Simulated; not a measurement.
**Quasiparticle gap of Ge5F2 (fluorine-terminated (110) film, 5 layers)**

Wanted: the gap of Ge5F2 (fluorine-terminated (110) film, 5 layers) with a many-body correction, and the time that it takes.

Program: an electronic-structure code. Level of theory: PBEsol, then G0W0 on it, plane waves, PAW. Results are calculated unless marked as measured.

### 1. Starting point

The cell holds 14 atoms: 10 Ge and 4 F. Its edges and angles: a = 4.001 Å, b = 5.658 Å, c = 48.700 Å, α = 90.0°, β = 90.0°, γ = 90.0°. It derives from Ge. Vacuum lies along c.

The start is a generated structure, not a measured one. The Coulomb interaction is cut off across the vacuum.

The logs state that the PAW files were generated under PBE.

### 2. Relaxing the structure

The structure is relaxed first.

This step: DFT, PBEsol, plane waves, PAW; PAW set soft_1.

Input file input.yaml:

```yaml
crystal:
  lattice:
    - [4.000810168, 0.0, 0.0]
    - [0.0, 5.658, 0.0]
    - [0.0, 0.0, 48.7]
  atoms:
    - { symbol: Ge, position: [0.0, 0.0, 0.4178478408] }
    - { symbol: Ge, position: [0.0, 0.75, 0.45892392] }
    - { symbol: Ge, position: [0.5, 0.5, 0.45892392] }
    - { symbol: Ge, position: [0.5, 0.25, 0.4178478408] }
    - { symbol: Ge, position: [0.0, 0.0, 0.5] }
    - { symbol: Ge, position: [0.0, 0.75, 0.54107608] }
    - { symbol: Ge, position: [0.5, 0.5, 0.54107608] }
    - { symbol: Ge, position: [0.5, 0.25, 0.5] }
    - { symbol: Ge, position: [0.0, 0.0, 0.5821521592] }
    - { symbol: Ge, position: [0.5, 0.25, 0.5821521592] }
    - { symbol: F, position: [0.0, 0.827601046, 0.3895219476] }
    - { symbol: F, position: [0.5, 0.422398954, 0.3895219476] }
    - { symbol: F, position: [0.0, 0.827601046, 0.6104780524] }
    - { symbol: F, position: [0.5, 0.422398954, 0.6104780524] }
  periodic: [true, true, false]
kpoints:
  mp_grid: { grid: [6, 4, 1] }
hamiltonian:
  xc: pbesol
  pseudopotentials: { kind: paw, paw: { folder: soft_1 }, xc_functional: pbe }
scf:
  occupations: { method: fermi_dirac, width: 0.02 }
relax:
  f_tol: 0.02
  max_steps: 100
output:
  write_density: true
  write_potential: true
  elf: true
  volumetric_format: npy
```

The run is started by

```bash
dft run input.yaml --threads 3 --pin off --max-ram 92160MiB --backend cuda --events-out ev --progress --plain --runs-dir out --devices 1 --max-vram 13GiB
```

Numbers of over 12 decimals in the logs are rounded to 6 here.

What it wrote:

```text
GPUs: using 1 of 1 available (devices: 1).
Engine: dft, x86_64-unknown-linux-gnu
Pseudopotentials: kind: paw
Pseudopotential: Ge, paw, valence charge 14, recommended cutoff 420 eV (normal), soft_1/Ge.paw
Pseudopotential: F, paw, valence charge 7, recommended cutoff 420 eV (normal), soft_1/F.paw
Functional definition: PBEsol
  exchange = pbesol_x
  correlation = pbesol_c
device memory: the entry about to start is reckoned to put 7.0 GiB on a device that reports 35.4 GiB free (of which the cap on the GPU budget leaves the run 13.0 GiB)
GPU FFT provider: cuFFT
GPU libraries: cuBLAS 13.8.2, cuFFT 12.4.0, cuSOLVER 12.3.4
Crystal: 14 atoms, lattice volume = 1102.402 Å³
Basis set: ecut = 420 eV, 21629 PW (Γ), exchange–correlation on 54×80×720 points (8 copies of the dense FFT grid, shifted against one another)
Bands: 101, of which v1, the nominal top of the filled ones, is band 84 counted from 1 (83 counted from 0)
Symmetry: 8 space group operations
Space group: Pmma (ITA 51), of the structure as read, at distance tolerance 1.0e-4 Å
k-points: 12 of 24
Non-local potential: Ge, projectors of the file, l = 0: 2, l = 1: 2, l = 2: 3, l = 3: 1
Non-local potential: F, projectors of the file, l = 0: 2, l = 1: 2, l = 2: 1
PAW form: soft (Blöchl's): semilocal exchange-correlation on the pseudo side does not see the compensation charge
PAW frozen core: Ge, regenerated for the run's functional, and the local potential with it (the file was generated under x = pbe(κ = 0.804, μ = 0.219515), c = pbe(β = 0.066725))
PAW frozen core: F, regenerated for the run's functional, and the local potential with it (the file was generated under x = pbe(κ = 0.804, μ = 0.219515), c = pbe(β = 0.066725))
PAW one-centre angular grid: Ge, 590 points (default); XC on 64 Gauss nodes
PAW one-centre angular grid: F, 110 points (default); XC on 64 Gauss nodes
Initial density: superposition of atomic densities (neutral atoms: chi_scale 0, normalization atom)
Initial wavefunctions: pseudopotential atomic-orbital guess
GPU buffer pool allocated for 388800 grid points (all kernels)
GPU transforms: local potential and band sums: pruned to the plane-wave sphere, on 27×40×360
Functional: x = pbesol(κ = 0.804, μ = 0.123457), c = pbesol(β = 0.046)
SCF iter   1: F=—  HF=-45738.703781 eV  |F-HF|=—  |Δ(HF+E_count)|=         —  Δρ=3.32e-2  dr2=1.12e1  ethr=3.10e-3  ⟨swp⟩=8.8  Hψ=5941  notcnv=0  defer=32
preconditioner: auto → Resta (q_TF=auto, 1.994 Å⁻¹)  ε∞=1.4  [insulator: Δε(μ)=0.391 eV  Ē_g=21.635 eV  σ=0.020 eV  W_gap=1.00  n_scr=154 (ndim 8)  ℏωp=14.5 eV  f_vac=0.733  D(μ)=0.00/eV (n_scr^D=0)  ε∞_Penn≈1.4  vacuum switching on, ρ_ref=3.4e-2 e/Å³]
SCF iter   2: F=—  HF=-45737.026415 eV  |F-HF|=—  |Δ(HF+E_count)|=    1.68e0  Δρ=2.53e-2  dr2=6.43e0  ethr=3.10e-3  ⟨swp⟩=4.5  Hψ=2390  notcnv=0  defer=129
SCF iter   3: F=—  HF=-45736.248545 eV  |F-HF|=—  |Δ(HF+E_count)|=   7.78e-1  Δρ=9.17e-3  dr2=1.91e0  ethr=3.10e-3  ⟨swp⟩=3.7  Hψ=1953  notcnv=0  defer=123
SCF iter   4: F=—  HF=-45736.034845 eV  |F-HF|=—  |Δ(HF+E_count)|=   2.14e-1  Δρ=4.89e-3  dr2=3.96e-1  ethr=1.14e-3  ⟨swp⟩=3.8  Hψ=1920  notcnv=0  defer=125
SCF iter   5: F=—  HF=-45735.974707 eV  |F-HF|=—  |Δ(HF+E_count)|=   6.01e-2  Δρ=1.33e-3  dr2=2.50e-2  ethr=2.36e-4  ⟨swp⟩=3.6  Hψ=1916  notcnv=0  defer=119
SCF iter   6: F=—  HF=-45735.973312 eV  |F-HF|=—  |Δ(HF+E_count)|=   1.39e-3  Δρ=3.45e-4  dr2=1.35e-3  ethr=1.49e-5  ⟨swp⟩=3.2  Hψ=1671  notcnv=0  defer=119
SCF iter   7: F=—  HF=-45735.973825 eV  |F-HF|=—  |Δ(HF+E_count)|=   5.13e-4  Δρ=1.03e-4  dr2=9.21e-5  ethr=8.02e-7  ⟨swp⟩=3.5  Hψ=2331  notcnv=0  defer=119
SCF iter   8: F=-45735.973841 eV  HF=-45735.973843 eV  |F-HF|=2.20e-6  |Δ(HF+E_count)|=   1.84e-5  Δρ=2.36e-5  dr2=8.78e-6  ethr=5.95e-9  ⟨swp⟩=13.2  Hψ=13546  notcnv=0
SCF 1 converged in 8 iterations: F = -45735.973841 eV  dr2 = 8.78e-6
  Residual-converged pass: ⟨swp⟩=1.2  Hψ=1264  notcnv=0  max |occ|·‖R‖ = 7.0e-9 eV (tolerance 1.0e-8 eV)  dr2=8.78e-6  dr2_onsite=4.51e-7  max |Δocc| = 1.9e-15
  greatest PAW one-centre occupation: 0.999 electrons in one spin orbital (limit 2), on the Ge atom at site 9 (counted from 0), in its partial waves of l = 2
relax step   1: F+E_penalty+E_count = -45735.97384113 eV  Δ(F+E_penalty+E_count) = +0.000e0 eV  max|allowed force component| = 1.307e0 eV/Å  Δτ_max = 0.0000 Å  (8 SCF iters, dr2 threshold 1.00e-5 eV, accepted)
[...]
relax step   2: F+E_penalty+E_count = -45736.10234165 eV  Δ(F+E_penalty+E_count) = -1.285e-1 eV  max|allowed force component| = 5.605e-1 eV/Å  Δτ_max = 0.1488 Å  (6 SCF iters, dr2 threshold 1.00e-4 eV, accepted)
[...]
relax step   3: F+E_penalty+E_count = -45736.13154704 eV  Δ(F+E_penalty+E_count) = -2.921e-2 eV  max|allowed force component| = 3.404e-1 eV/Å  Δτ_max = 0.1947 Å  (6 SCF iters, dr2 threshold 1.96e-5 eV, accepted)
[...]
relax step   4: F+E_penalty+E_count = -45736.15656849 eV  Δ(F+E_penalty+E_count) = -2.502e-2 eV  max|allowed force component| = 9.369e-2 eV/Å  Δτ_max = 0.0587 Å  (6 SCF iters, dr2 threshold 2.13e-5 eV, accepted)
[...]
relax step   5: F+E_penalty+E_count = -45736.15852159 eV  Δ(F+E_penalty+E_count) = -1.953e-3 eV  max|allowed force component| = 2.247e-3 eV/Å  Δτ_max = 0.0192 Å  (6 SCF iters, dr2 threshold 6.65e-7 eV, accepted)
[...]
relax step   6: F+E_penalty+E_count = -45736.15852166 eV  Δ(F+E_penalty+E_count) = -7.145e-8 eV  max|allowed force component| = 2.417e-3 eV/Å  Δτ_max = 0.0000 Å  (2 SCF iters, accepted)
device memory: the entry about to start is reckoned to put 7.3 GiB (of the 7.7 GiB reckoned in all, the device holds 0.4 GiB already) on a device that reports 27.2 GiB free (of which the cap on the GPU budget leaves the run 12.6 GiB)
NSCF: frozen V_eff on 12 k-points
the band table was solved once a step of the walk had ended and its energy, with any forces and stress, was formed, with the checks that follow a solve (7335 applications of the Hamiltonian). They found nothing against the state; the energy, forces and stress were not computed again (output.eigenvalues in the input reference)
WARN: The output density's exchange-correlation potential varies sharply where the density is thin. Do not read a vacuum level from v_tot or v_xc, or from such a field of the output density. On a cell that repeats whose density bears no net charge and no dipole along the vacuum's axis use v_es (v_loc + v_h of the components); under efield.dipole_correction with no amplitude use v_es + v_field, which holds any externa [...]
SCF converged after 2 iterations
Free energy (F): -45736.158522 eV
Harris-Foulkes:  -45736.158522 eV  (|F-HF|=6.28e-8)
Internal energy: -45736.158522 eV  (E = F + TS)
E sigma→0 (E₀):  -45736.158522 eV
Entropy (-TS):   -0.000000 eV (-0.000 meV/atom)
Fermi energy:    -6.463860 eV
--- Per-component energies (eV) ---
  E_band       = -4109.162044
  E_kinetic    = 1713.459363
  E_local      = -954869.223518  (includes V_loc(G=0)·N_el)
  E_nonlocal   = 2549.676348
  E_hartree    = 475375.425586
  E_xc         = -1010.224521
  E_vxc        = -1037.703385  (∫ρ·V_xc dr)
  E_paw        = -20521.386752  (= ΣΔE_a)
  E_vpaw       = -3216.229276  (= ΣTr[D̂ρ^β])
  E_aug_tail   = 0.002982  (compensation charges beyond the density's cutoff)
  E_ewald      = 451016.762842
  E_core_change = 9.349148  (= ΣΔE_core)
  E_smearing   = -0.000000  (= −TS)
  E_closure    = -0.000000  (closes the sum)
  Σ components = -45736.158522   (vs F -45736.158522, Δ=0.00e0)
--- Forces (eV/Å), atoms counted from 1 ---
  atom   1  Ge     0.00000000    -0.00029038    -0.00063728
  atom   2  Ge     0.00000000    -0.00010518    -0.00118218
  atom   3  Ge     0.00000000     0.00010518    -0.00118218
  atom   4  Ge     0.00000000     0.00029038    -0.00063728
  atom   5  Ge     0.00000000     0.00059864     0.00000000
  atom   6  Ge     0.00000000    -0.00010518     0.00118218
  atom   7  Ge     0.00000000     0.00010518     0.00118218
  atom   8  Ge     0.00000000    -0.00059864    -0.00000000
  atom   9  Ge     0.00000000    -0.00029038     0.00063728
  atom  10  Ge     0.00000000     0.00029038     0.00063728
  atom  11  F     -0.00000000    -0.00223069     0.00241720
  atom  12  F     -0.00000000     0.00223069     0.00241720
  atom  13  F     -0.00000000    -0.00223069    -0.00241720
  atom  14  F     -0.00000000     0.00223069    -0.00241720
  max |Σ_I F_I| component: 6.94e-18 eV/Å
--- Band table (eV; the first three rows and the last of 12) ---
  k-point 0: bands = [... 80 lower, -7.7965, -7.7699, -7.0625, -6.7445, -6.1791, -5.8202, -5.2709, -4.9128, ... 13 higher]
  k-point 1: bands = [... 80 lower, -7.7898, -7.7735, -7.3684, -7.3202, -6.1257, -5.7390, -5.5443, -5.1532, ... 13 higher]
  k-point 2: bands = [... 80 lower, -8.2162, -8.1250, -7.6897, -7.5919, -6.1277, -6.0954, -5.4721, -5.2246, ... 13 higher]
  k-point 11: bands = [... 80 lower, -8.4132, -8.4132, -8.3760, -8.3760, -5.7723, -5.7723, -4.0898, -4.0898, ... 13 higher]
  the weakly bound empty levels are not read free of the cell's end (no_gap_told)
--- Relaxed structure (6 steps of the walk, 6 accepted, 0 SCFs on fresh bases) ---
  F+E_penalty+E_count = -45736.15852166 eV   max|allowed force component| = 2.417e-3 eV/Å
  cell:  # Å, volume = 1102.4016 Å³
    - [4.000810168, 0.0, 0.0]
    - [0.0, 5.658, 0.0]
    - [0.0, 0.0, 48.7]
  atoms:
    - { symbol: Ge, position: [0, 0.00347392, 0.417923] }
    - { symbol: Ge, position: [0, 0.750023, 0.458922] }
    - { symbol: Ge, position: [0.5, 0.499977, 0.458922] }
    - { symbol: Ge, position: [0.5, 0.246526, 0.417923] }
    - { symbol: Ge, position: [0, 0.000222865, 0.5] }
    - { symbol: Ge, position: [0, 0.750023, 0.541078] }
    - { symbol: Ge, position: [0.5, 0.499977, 0.541078] }
    - { symbol: Ge, position: [0.5, 0.249777, 0.5] }
    - { symbol: Ge, position: [0, 0.00347392, 0.582077] }
    - { symbol: Ge, position: [0.5, 0.246526, 0.582077] }
    - { symbol: F, position: [0, 0.818507, 0.389287] }
    - { symbol: F, position: [0.5, 0.431493, 0.389287] }
    - { symbol: F, position: [0, 0.818507, 0.610713] }
    - { symbol: F, position: [0.5, 0.431493, 0.610713] }
```

The job ended after 14 s (1 × NVIDIA H100 80GB HBM3 (shared by 6 runs) with 3 threads of AMD EPYC 7R13 (Zen 3), shared host; peak memory 1.6 GiB).

Relaxation path:

```tsv
step	energy less that of the first step (eV)	largest force component (eV/Å)
1	0.0000	1.3067
2	-0.1285	0.5605
3	-0.1577	0.3404
4	-0.1827	0.0937
5	-0.1847	0.0022
6	-0.1847	0.0024
```

The run keeps the 8 symmetry operations that it works with, so distortions that break them were not tested.

The atoms that moved most (Å):

```tsv
atom	dx	dy	dz	length
F14	0.000	0.051	0.011	0.053
F13	0.000	-0.051	0.011	0.053
F12	0.000	0.051	-0.011	0.053
F11	0.000	-0.051	-0.011	0.053
Ge1	0.000	0.020	0.004	0.020
Ge9	0.000	0.020	-0.004	0.020
Ge4	0.000	-0.020	0.004	0.020
Ge10	0.000	-0.020	-0.004	0.020
```

The program's warnings for this run: xc potential rough in thin density.

### 3. The PBEsol band structure

Levels along a band path and on the mesh show where this functional puts the band edges.

The cell differs from the one that the last finished run ended in (c 48.700 → 44.800 Å).

Input file input.yaml:

```yaml
crystal:
  lattice:
    - [4.000810168, 0.0, 0.0]
    - [0.0, 5.658, 0.0]
    - [0.0, 0.0, 44.8]
  atoms:
    - { symbol: Ge, position: [0.0, 0.0034739222, 0.4107775823] }
    - { symbol: Ge, position: [0.0, 0.7500228169, 0.4553454924] }
    - { symbol: Ge, position: [0.5, 0.4999771831, 0.4553454924] }
    - { symbol: Ge, position: [0.5, 0.2465260778, 0.4107775823] }
    - { symbol: Ge, position: [0.0, 0.0002228646, 0.5] }
    - { symbol: Ge, position: [0.0, 0.7500228169, 0.5446545076] }
    - { symbol: Ge, position: [0.5, 0.4999771831, 0.5446545076] }
    - { symbol: Ge, position: [0.5, 0.2497771354, 0.5] }
    - { symbol: Ge, position: [0.0, 0.0034739222, 0.5892224177] }
    - { symbol: Ge, position: [0.5, 0.2465260778, 0.5892224177] }
    - { symbol: F, position: [0.0, 0.8185065345, 0.3796490739] }
    - { symbol: F, position: [0.5, 0.4314934655, 0.3796490739] }
    - { symbol: F, position: [0.0, 0.8185065345, 0.6203509261] }
    - { symbol: F, position: [0.5, 0.4314934655, 0.6203509261] }
  periodic: [true, true, false]
kpoints:
  mp_grid: { grid: [6, 4, 1] }
  band_path:
    path: [[0, 0, 0], [0.5, 0, 0], [0.5, 0.5, 0], [0, 0.5, 0], [0, 0, 0]]
    npoints: 10
hamiltonian:
  xc: pbesol
  pseudopotentials: { kind: paw, paw: { folder: soft_1 }, xc_functional: pbe }
scf:
  occupations: { method: fermi_dirac, width: 0.02 }
  n_extra_bands: 8
output:
  eigenvalues: true
  forces: true
  stress: true
  write_density: true
  write_potential: true
  elf: true
  volumetric_format: npy
```

What it wrote:

```text
[...]
GPUs: using 1 of 1 available (devices: 1).
[...]
GPU FFT provider: cuFFT
GPU libraries: cuBLAS 13.8.2, cuFFT 12.4.0, cuSOLVER 12.3.4
Crystal: 14 atoms, lattice volume = 1014.119 Å³
Basis set: ecut = 420 eV, 19939 PW (Γ), exchange–correlation on 54×80×600 points (8 copies of the dense FFT grid, shifted against one another)
Bands: 92, of which v1, the nominal top of the filled ones, is band 84 counted from 1 (83 counted from 0)
Symmetry: 8 space group operations
[...]
k-points: 12 of 24
[...]
GPU buffer pool allocated for 324000 grid points (all kernels)
[...]
SCF iter   1: F=—  HF=-45739.093659 eV  |F-HF|=—  |Δ(HF+E_count)|=         —  Δρ=3.46e-2  dr2=1.20e1  ethr=3.10e-3  ⟨swp⟩=8.8  Hψ=5592  notcnv=0
[...]
SCF iter  10: F=-45736.158646 eV  HF=-45736.158646 eV  |F-HF|=9.09e-10  |Δ(HF+E_count)|=   7.33e-8  Δρ=2.35e-6  dr2=4.71e-8  ethr=5.95e-11  ⟨swp⟩=24.8  Hψ=13031  notcnv=0
SCF 1 converged in 10 iterations: F = -45736.158646 eV  dr2 = 4.71e-8
[...]
NSCF: frozen V_eff on 41 k-points
[...]
SCF converged after 10 iterations
Free energy (F): -45736.158646 eV
[...]
Internal energy: -45736.158646 eV  (E = F + TS)
E sigma→0 (E₀):  -45736.158646 eV
Entropy (-TS):   -0.000000 eV (-0.000 meV/atom)
Fermi energy:    -6.463955 eV
[...]
--- Forces (eV/Å), atoms counted from 1 ---
  atom   1  Ge    -0.00000000    -0.00027375    -0.00063455
  atom   2  Ge    -0.00000000    -0.00010204    -0.00114519
  atom   3  Ge     0.00000000     0.00010204    -0.00114519
  atom   4  Ge     0.00000000     0.00027375    -0.00063455
  atom   5  Ge    -0.00000000     0.00057942    -0.00000000
  atom   6  Ge    -0.00000000    -0.00010204     0.00114519
  atom   7  Ge     0.00000000     0.00010204     0.00114519
  atom   8  Ge     0.00000000    -0.00057942     0.00000000
  atom   9  Ge    -0.00000000    -0.00027375     0.00063455
  atom  10  Ge     0.00000000     0.00027375     0.00063455
  atom  11  F     -0.00000000    -0.00218949     0.00256531
  atom  12  F      0.00000000     0.00218949     0.00256531
  atom  13  F     -0.00000000    -0.00218949    -0.00256531
  atom  14  F      0.00000000     0.00218949    -0.00256531
  max |Σ_I F_I| component: 1.73e-18 eV/Å
--- 2D stress c σ (N/m, compression-positive) ---
        2.777052      -0.000000       0.000000
       -0.000000       0.884283       0.000000
        0.000000       0.000000       0.000000
  P = ½ c Tr σ = 1.8307 N/m
--- Band table (eV; the first three rows and the last of 12) ---
  k-point 0: bands = [... 80 lower, -7.7966, -7.7700, -7.0626, -6.7446, -6.1792, -5.8203, -5.2709, -4.9130, ... 4 higher]
  k-point 1: bands = [... 80 lower, -7.7900, -7.7736, -7.3685, -7.3203, -6.1257, -5.7391, -5.5445, -5.1533, ... 4 higher]
  k-point 2: bands = [... 80 lower, -8.2163, -8.1251, -7.6897, -7.5919, -6.1278, -6.0956, -5.4721, -5.2247, ... 4 higher]
  k-point 11: bands = [... 80 lower, -8.4133, -8.4133, -8.3761, -8.3761, -5.7724, -5.7724, -4.0899, -4.0899, ... 4 higher]
```

It took 12 s on 1 × NVIDIA H100 80GB HBM3 (shared by 6 runs) with 3 threads; peak memory 1.6 GiB; 16 s of CPU time.

This step gave:

* filled bands: 84
* gap: 0.5503 eV
* valence top at: Γ
* conduction bottom at: k = (0.000, 0.100, 0.000)
* least direct gap: 0.5655 eV
* cell height: 44.8 Å
* thickness between outer atoms: 10.78 Å
* ionisation potential (top face): 6.745 eV
* electron affinity (top face): 6.194 eV

Over mesh and path the gap is 0.550 eV, from k = Γ to k = (0.000, 0.100, 0.000). The least direct gap found is 0.565 eV, at k = Γ. The program's warnings for this run: xc potential rough in thin density.

Electronic bands along the path, in eV, zero at the top of the highest nominally filled band:

```tsv
point	band 81	band 82	band 83	band 84	band 85	band 86	band 87	band 88
Γ	-1.05	-1.03	-0.32	0.00	0.57	0.92	1.47	1.83
halfway	-2.18	-1.80	-1.69	-1.26	1.03	1.48	2.16	2.42
X	-2.29	-2.29	-1.79	-1.79	1.35	1.35	1.47	1.47
halfway	-2.25	-2.25	-1.65	-1.65	1.55	1.55	1.73	1.73
S	-1.67	-1.67	-1.63	-1.63	0.97	0.97	2.65	2.65
halfway	-1.65	-1.48	-1.47	-1.19	1.56	2.21	2.28	2.35
Y	-1.47	-1.38	-0.95	-0.85	0.62	0.65	1.27	1.52
halfway	-1.05	-1.03	-0.62	-0.58	0.62	1.01	1.20	1.59
Γ	-1.05	-1.03	-0.32	0.00	0.57	0.92	1.47	1.83
```

ELF in the cb plane at fractional x = 0.000, with atoms of Ge and F within 0.2 Å of it. It is the smooth field of the valence electrons, not physical close to the nuclei.

Values, 8 rows by 16 columns, each cell a mean:
```
0.00 0.00 0.00 0.00 0.00 0.03 0.43 0.70 0.30 0.48 0.56 0.61 0.38 0.46 0.56 0.62
0.00 0.00 0.00 0.00 0.00 0.02 0.49 0.71 0.42 0.57 0.36 0.40 0.55 0.59 0.35 0.41
0.00 0.00 0.00 0.00 0.00 0.01 0.22 0.63 0.21 0.30 0.34 0.36 0.26 0.31 0.33 0.37
0.00 0.00 0.00 0.00 0.00 0.00 0.01 0.05 0.01 0.10 0.39 0.35 0.06 0.11 0.39 0.35
0.00 0.00 0.00 0.00 0.00 0.00 0.00 0.00 0.02 0.03 0.11 0.09 0.03 0.03 0.11 0.09
0.00 0.00 0.00 0.00 0.00 0.00 0.00 0.03 0.21 0.13 0.02 0.04 0.18 0.15 0.03 0.03
0.00 0.00 0.00 0.00 0.00 0.00 0.00 0.13 0.46 0.36 0.07 0.15 0.42 0.39 0.10 0.10
0.00 0.00 0.00 0.00 0.00 0.01 0.09 0.22 0.30 0.35 0.32 0.40 0.33 0.34 0.35 0.36
```
Columns run along c (16.0 Å, from fractional 0.22 to 0.57 of the cell), rows up along b (5.7 Å). Atoms in or near the plane, at fractional coordinates: Ge at (0.41, 0.00), Ge at (0.46, 0.75), Ge at (0.50, 0.00), Ge at (0.54, 0.75), F at (0.38, 0.82).

Electrostatic potential energy in the cb plane at fractional x = 0.000, with atoms of Ge and F within 0.2 Å of it. With pseudopotentials it is smooth inside the atoms' cores, unlike the true potential.

Ten even steps from '0' (-31 eV) to '9' (0 eV), each cell a mean:
```
99999999999999999998541010166666610101666666
99999999999999999981002101453113541014531136
99999999999999999960002656640110465566401104
99999999999999999982006887730110377777301103
99999999999999999998679988740110478887401104
99999999999999999999999998863113688888631136
99999999999999999999999998887667888888876678
99999999999999999999999998888888888888888888
99999999999999999999999988888888888888888888
99999999999999999999999888888888888888888888
99999999999999999999998888888888888888888888
99999999999999999999987767788888877778888888
99999999999999999999875323578888763236788887
99999999999999999999862000268888620002688886
99999999999999999999850121057887501110678875
```
Columns run along c (16.0 Å, from fractional 0.22 to 0.57 of the cell; values clipped at the 3rd and 97th percentile), rows up along b (5.7 Å). Atoms in or near the plane, at fractional coordinates: Ge at (0.41, 0.00), Ge at (0.46, 0.75), Ge at (0.50, 0.00), Ge at (0.54, 0.75), F at (0.38, 0.82).

(Continued in part 2 of 3.)

[Paths, hosts, dates, memory and timing lines, banners, echoed tables and standing remarks are left out of the program output.]

[Logs are printed without paths, hosts, clocks, repeated set-up lines and the standing remarks that a program may print on its own settings, such as how far it seeks lower states.]

[Runs of the session that timed out or met a known fault of the program may be left out.]

[Cells called generated may have been cut or substituted from an entry of the Crystallography Open Database or the Materials Project.]

[Hosts, paths, dates, database ids (printed as entryN), source tags and the programs' standing remarks are cut or masked in the printed files.]
